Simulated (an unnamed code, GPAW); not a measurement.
# Cutoff, mesh and smearing for 1T-SbSeBr monolayer, part 3 of 3

Wanted: a convergence study on the slab 1T-SbSeBr monolayer. Where a layer proves gapped, the work function hangs on where the smearing puts the Fermi level, and the band edges take its place.

GPAW 26.7.0 and the unnamed code; unnamed-code plane waves; layer without images along its normal, relaxation of atoms and in-plane cell (the session's first sound run).

So far, upper work function (eV): step 3 (the slab's potential) 5.12; step 6 (cutoff 700 eV) 5.12.

## (9) K mesh 14×14: kpts = [14, 14]

Level of this step: GPAW, PAW setups; slab in vacuum (GPAW).

The mesh in the plane samples the bands: a metal's Fermi level needs it dense, and band edges must lie on it.

run.py reads:

```python
import json
import numpy as np
from ase import Atoms
from gpaw import GPAW, PW

slab = Atoms(
    ['Br', 'Sb', 'Se'],
    positions=[
        [2.03951, 1.17751, 8.00000],
        [0.00000, 0.00000, 9.88633],
        [0.00000, 2.35502, 11.41742]],
    cell=[[4.07902, 0.0, -0.0], [-2.03951, 3.53254, 0.0], [-0.0, 0.0, 19.4174]],
    pbc=[True, True, False])

slab.calc = GPAW(mode=PW(400), xc='PBE', kpts={'size': (14, 14, 1), 'gamma': True},
                 occupations={'name': 'fermi-dirac', 'width': 0.05}, nbands='140%',
                 convergence={'density': 1e-05}, maxiter=200,
                 poissonsolver={'dipolelayer': 'xy'},
                 symmetry={'tolerance': 1e-3}, txt='slab.txt')
result = {}
energy = slab.get_potential_energy()
fermi = slab.calc.get_fermi_level()
v = slab.calc.get_electrostatic_potential().mean((0, 1)) - fermi
n = slab.calc.get_pseudo_density().mean((0, 1))
L = slab.cell[2, 2]
z = np.arange(len(v)) * L / len(v)
low, high = slab.positions[:, 2].min(), slab.positions[:, 2].max()
below, above = np.interp([low - 5.8, high + 5.8], z, v)
slopes = [np.interp(x, z, np.gradient(v, z)) for x in (low - 5.8, high + 5.8)]
eps = np.array([[slab.calc.get_eigenvalues(k, s) for k in range(len(slab.calc.get_ibz_k_points()))]
                for s in range(slab.calc.get_number_of_spins())]) - fermi
top, bottom = eps[eps < 0].max(), eps[eps > 0].min()
dipole = slab.get_dipole_moment()[2]
print(f'energy {energy:.4f} eV, Fermi level {fermi:.4f} eV, dipole {dipole:.5f} e A')
print(f'potential 5.8 A off the faces, from the Fermi level: lower {below:.4f} eV, upper {above:.4f} eV')
print(f'slope of the potential there: lower {slopes[0]:.5f}, upper {slopes[1]:.5f} eV/A')
print(f'nearest levels on the mesh: {top:.4f} and {bottom:.4f} eV')
print('magnetic moment', round(slab.get_magnetic_moment(), 3))
result.update(energy=energy, fermi=fermi, dipole=dipole, below=below, above=above, slopes=slopes, edges=[top, bottom],
              z=z.tolist(), v=v.tolist(), n=n.tolist(), positions=slab.positions.tolist(),
              forces=slab.get_forces(apply_constraint=False).tolist(), moments=slab.get_magnetic_moments().tolist())
json.dump(result, open('result.json', 'w'))
```

Started as:

```bash
OMP_NUM_THREADS=1 OPENBLAS_NUM_THREADS=1 python run.py
```

Log:

```text
energy -10.6740 eV, Fermi level -2.2257 eV, dipole 0.03830 e A
potential 5.8 A off the faces, from the Fermi level: lower 5.5821 eV, upper 5.1014 eV
slope of the potential there: lower -0.00003, upper 0.00004 eV/A
nearest levels on the mesh: -0.6790 and 0.5249 eV
magnetic moment 0.0
```

This step gave:

* dipole along the normal: 0.03830 e·Å
* levels nearest the Fermi level on the mesh: -0.6790, 0.5249 eV from the Fermi level
* upper work function: 5.101 eV
* lower work function: 5.582 eV
* upper ionisation energy: 5.780 eV

Electrostatic potential energy of an electron (without an applied field's), less the Fermi level, planar mean against z:

```
z (Å)  electrostatic potential energy of an electron (without an applied field's), less the Fermi level, planar mean (eV)
  0.0                                                                                                                5.34
  0.5                                                                                                                5.58
  1.0                                                                                                                5.58
  1.5                                                                                                                5.58
  2.0                                                                                                                5.58
  2.5                                                                                                                5.58
  3.0                                                                                                                5.58
  3.5                                                                                                                5.58
  4.0                                                                                                                5.58
  4.5                                                                                                                5.58
  5.0                                                                                                                5.58
  5.5                                                                                                                5.57
  6.0                                                                                                                5.52
  6.5                                                                                                                5.25
  7.0                                                                                                                3.97
  7.5                                                                                                               -1.62
  8.0                                                                                                               -9.43
  8.5                                                                                                               -3.16
  9.0                                                                                                               -1.19
  9.5                                                                                                               -8.81
 10.0                                                                                                               -13.8
 10.5                                                                                                               -5.96
 11.0                                                                                                               -6.85
 11.5                                                                                                               -11.8
 12.0                                                                                                               -1.14
 12.5                                                                                                                3.61
 13.0                                                                                                                4.76
 13.5                                                                                                                5.02
 14.0                                                                                                                5.08
 14.5                                                                                                                5.10
 15.0                                                                                                                5.10
 15.5                                                                                                                5.10
 16.0                                                                                                                5.10
 16.5                                                                                                                5.10
 17.0                                                                                                                5.10
 17.5                                                                                                                5.10
 18.0                                                                                                                5.10
 18.5                                                                                                                5.10
 19.0                                                                                                                5.11
```

The highest filled level lies 0.679 eV under the Fermi level, so the ionisation energy from the upper face is 5.101 + 0.679 = 5.780 eV, against 5.763 eV in the base run.

## (10) Scheme Fermi-Dirac, smearing 0.01

Smearing changes the occupations near the Fermi level, and with them the level itself. Smearing helps the SCF of a metal converge, but it blurs occupations at band edges near the Fermi level.

run.py, as its differences from that of step 9:

```diff
@@ -14,4 +14,4 @@
 
-slab.calc = GPAW(mode=PW(400), xc='PBE', kpts={'size': (14, 14, 1), 'gamma': True},
-                 occupations={'name': 'fermi-dirac', 'width': 0.05}, nbands='140%',
+slab.calc = GPAW(mode=PW(400), xc='PBE', kpts={'size': (9, 9, 1), 'gamma': True},
+                 occupations={'name': 'fermi-dirac', 'width': 0.01}, nbands='140%',
                  convergence={'density': 1e-05}, maxiter=200,
```

Log:

```text
energy -10.6741 eV, Fermi level -1.9119 eV, dipole 0.03829 e A
potential 5.8 A off the faces, from the Fermi level: lower 5.2681 eV, upper 4.7876 eV
slope of the potential there: lower -0.00003, upper 0.00004 eV/A
nearest levels on the mesh: -0.9754 and 0.2110 eV
magnetic moment 0.0
```

Numbers from this step:

| Quantity | Value |
| --- | --- |
| dipole along the normal | 0.03829 e·Å |
| levels nearest the Fermi level on the mesh | -0.9754, 0.2110 eV from the Fermi level |
| upper work function | 4.788 eV |
| lower work function | 5.268 eV |
| upper ionisation energy | 5.763 eV |

Table of electrostatic potential energy of an electron (without an applied field's), less the Fermi level, planar mean by z:

z (Å), electrostatic potential energy of an electron (without an applied field's), less the Fermi level, planar mean (eV) and a bar from the least value:
```
      0.0        5.0 ##############################
      0.5        5.3 ##############################
      1.0        5.3 ##############################
      1.5        5.3 ##############################
      2.0        5.3 ##############################
      2.5        5.3 ##############################
      3.0        5.3 ##############################
      3.5        5.3 ##############################
      4.0        5.3 ##############################
      4.5        5.3 ##############################
      5.0        5.3 ##############################
      5.5        5.3 ##############################
      6.0        5.2 ##############################
      6.5        4.9 #############################
      7.0        3.7 ############################
      7.5       -1.9 ###################
      8.0       -9.7 #######
      8.5       -3.5 ################
      9.0       -1.5 ####################
      9.5       -9.1 ########
     10.0      -14.1 
     10.5       -6.3 ############
     11.0       -7.2 ###########
     11.5      -12.1 ###
     12.0       -1.5 ####################
     12.5        3.3 ###########################
     13.0        4.4 #############################
     13.5        4.7 #############################
     14.0        4.8 #############################
     14.5        4.8 #############################
     15.0        4.8 #############################
     15.5        4.8 #############################
     16.0        4.8 #############################
     16.5        4.8 #############################
     17.0        4.8 #############################
     17.5        4.8 #############################
     18.0        4.8 #############################
     18.5        4.8 #############################
     19.0        4.8 #############################
```

The highest filled level lies 0.975 eV under the Fermi level, so the ionisation energy from the upper face is 4.788 + 0.975 = 5.763 eV, against 5.763 eV in the base run.

## (11) The ladder

The series side by side:

```
no.                                run  upper ionisation energy (eV)
  1                                 pw                         5.763
  2                         cutoff 700                         5.761
  3                       k mesh 14×14                         5.780
  4  scheme Fermi-Dirac, smearing 0.01                         5.763
```

## (12) Without the dipole layer

The dipole layer is taken out and the cell repeats along the normal.

run.py, as its differences from that of step 10:

```diff
@@ -12,8 +12,7 @@
     cell=[[4.07902, 0.0, -0.0], [-2.03951, 3.53254, 0.0], [-0.0, 0.0, 19.4174]],
-    pbc=[True, True, False])
+    pbc=[True, True, True])
 
 slab.calc = GPAW(mode=PW(400), xc='PBE', kpts={'size': (9, 9, 1), 'gamma': True},
-                 occupations={'name': 'fermi-dirac', 'width': 0.01}, nbands='140%',
+                 occupations={'name': 'fermi-dirac', 'width': 0.05}, nbands='140%',
                  convergence={'density': 1e-05}, maxiter=200,
-                 poissonsolver={'dipolelayer': 'xy'},
                  symmetry={'tolerance': 1e-3}, txt='slab.txt')
```

Log:

```text
energy -10.6748 eV, Fermi level -2.2420 eV, dipole 0.05258 e A
potential 5.8 A off the faces, from the Fermi level: lower 5.4321 eV, upper 5.2825 eV
slope of the potential there: lower 0.03397, upper 0.03403 eV/A
nearest levels on the mesh: -0.6422 and 0.5426 eV
magnetic moment 0.0
```

The run finished. A setting was moved off its sound value on purpose, so it serves as a test and not as the result.

The fault put into the input: no dipole layer on a slab with a dipole, so the vacuum potential tilts and no work function is defined (dipole = false and pbc_z = true).

Side by side:

```
                     quantity  this run  sound run  difference
dipole along the normal (e·Å)  0.052582   0.038285      0.0143
```

One result that differs is the dipole along the normal, 0.0526 e·Å against 0.0383 e·Å.

## (13) Side by side

Results are gathered.

This step: comparison of work functions, dipole (GPAW 26.7.0).

Ladder, by row:

```
   step  code  work function, upper (eV)  work function, lower (eV)  dipole (e Å)
     pw  GPAW                       5.12                      5.601       0.03829
ecut200  GPAW                      5.121                      5.595       0.03816
ecut300  GPAW                       5.12                      5.602       0.03831
ecut700  GPAW                      5.119                      5.601       0.03842
     k3  GPAW                      5.369                      5.755       0.03076
     k5  GPAW                      5.158                      5.633       0.03789
    k14  GPAW                      5.101                      5.582        0.0383
  smear  GPAW                      4.788                      5.268       0.03829
  nodip  GPAW                          -                          -       0.05258
```

## (14) A changed run

One more run, with changed settings.

This step: GPAW, PAW setups; slab in vacuum (GPAW 26.7.0).

run.py, as its differences from that of step 12:

```diff
@@ -12,7 +12,8 @@
     cell=[[4.07902, 0.0, -0.0], [-2.03951, 3.53254, 0.0], [-0.0, 0.0, 19.4174]],
-    pbc=[True, True, True])
+    pbc=[True, True, False])
 
-slab.calc = GPAW(mode=PW(400), xc='PBE', kpts={'size': (9, 9, 1), 'gamma': True},
+slab.calc = GPAW(mode=PW(400), xc='pbe96', kpts={'size': (9, 9, 1), 'gamma': True},
                  occupations={'name': 'fermi-dirac', 'width': 0.05}, nbands='140%',
-                 convergence={'density': 1e-05}, maxiter=200,
+                 convergence={'density': 1e-05}, maxiter=75,
+                 poissonsolver={'dipolelayer': 'xy'},
                  symmetry={'tolerance': 1e-3}, txt='slab.txt')
```

Log:

```text
NameError: Unknown functional: pbe96.
```

The program refused the input before any cycle.

The program's message: “NameError: Unknown functional: pbe96.”

The change that led to it: xc = "pbe96".

## (15) Results

```json
{
 "work function, upper and lower face (Fermi level placed in the gap by the smearing)": "5.120 and 5.601 eV",
 "ionisation energy from the upper face (highest filled level on the mesh)": "5.76 eV",
 "electron affinity from the upper face (lowest empty Kohn-Sham level on the mesh)": "4.58 eV",
 "dipole along the normal": "0.0383 e Å"
}
```

What this shows: With plane waves and PBE the ionisation energy from the upper face is 5.76 eV and the Kohn-Sham electron affinity 4.58 eV. The two faces differ by 0.48 eV, the step that the slab's dipole makes (e p/(ε0 A) gives 0.48 eV), so the dipole layer is needed. The levels nearest the Fermi level on the mesh lie 1.19 eV apart, so the slab is gapped there: the smearing puts the Fermi level inside the gap, and from either face the ionisation energy is the work function plus 0.64 eV. Both are Kohn-Sham levels on the mesh, and semilocal gaps are too small, so the affinity tends to come out too large and the ionisation energy too small. Work functions of a gapped slab move with the place of the Fermi level in the gap; over the runs without a planted fault the highest filled level on the mesh lies 5.76 (ecut700) to 6.18 eV (k3) under the upper vacuum level. With elements this heavy, spin-orbit coupling can move band edges by tenths of an eV. The layer's cell and atoms come from the relaxation; spin-orbit coupling and temperature are left out.

[Logs are printed without paths, hosts, clocks, repeated set-up lines and the standing remarks that a program may print on its own settings, such as how far it seeks lower states.]

[Hosts, paths, dates, database ids (printed as entryN), source tags and the programs' standing remarks are cut or masked in the printed files.]
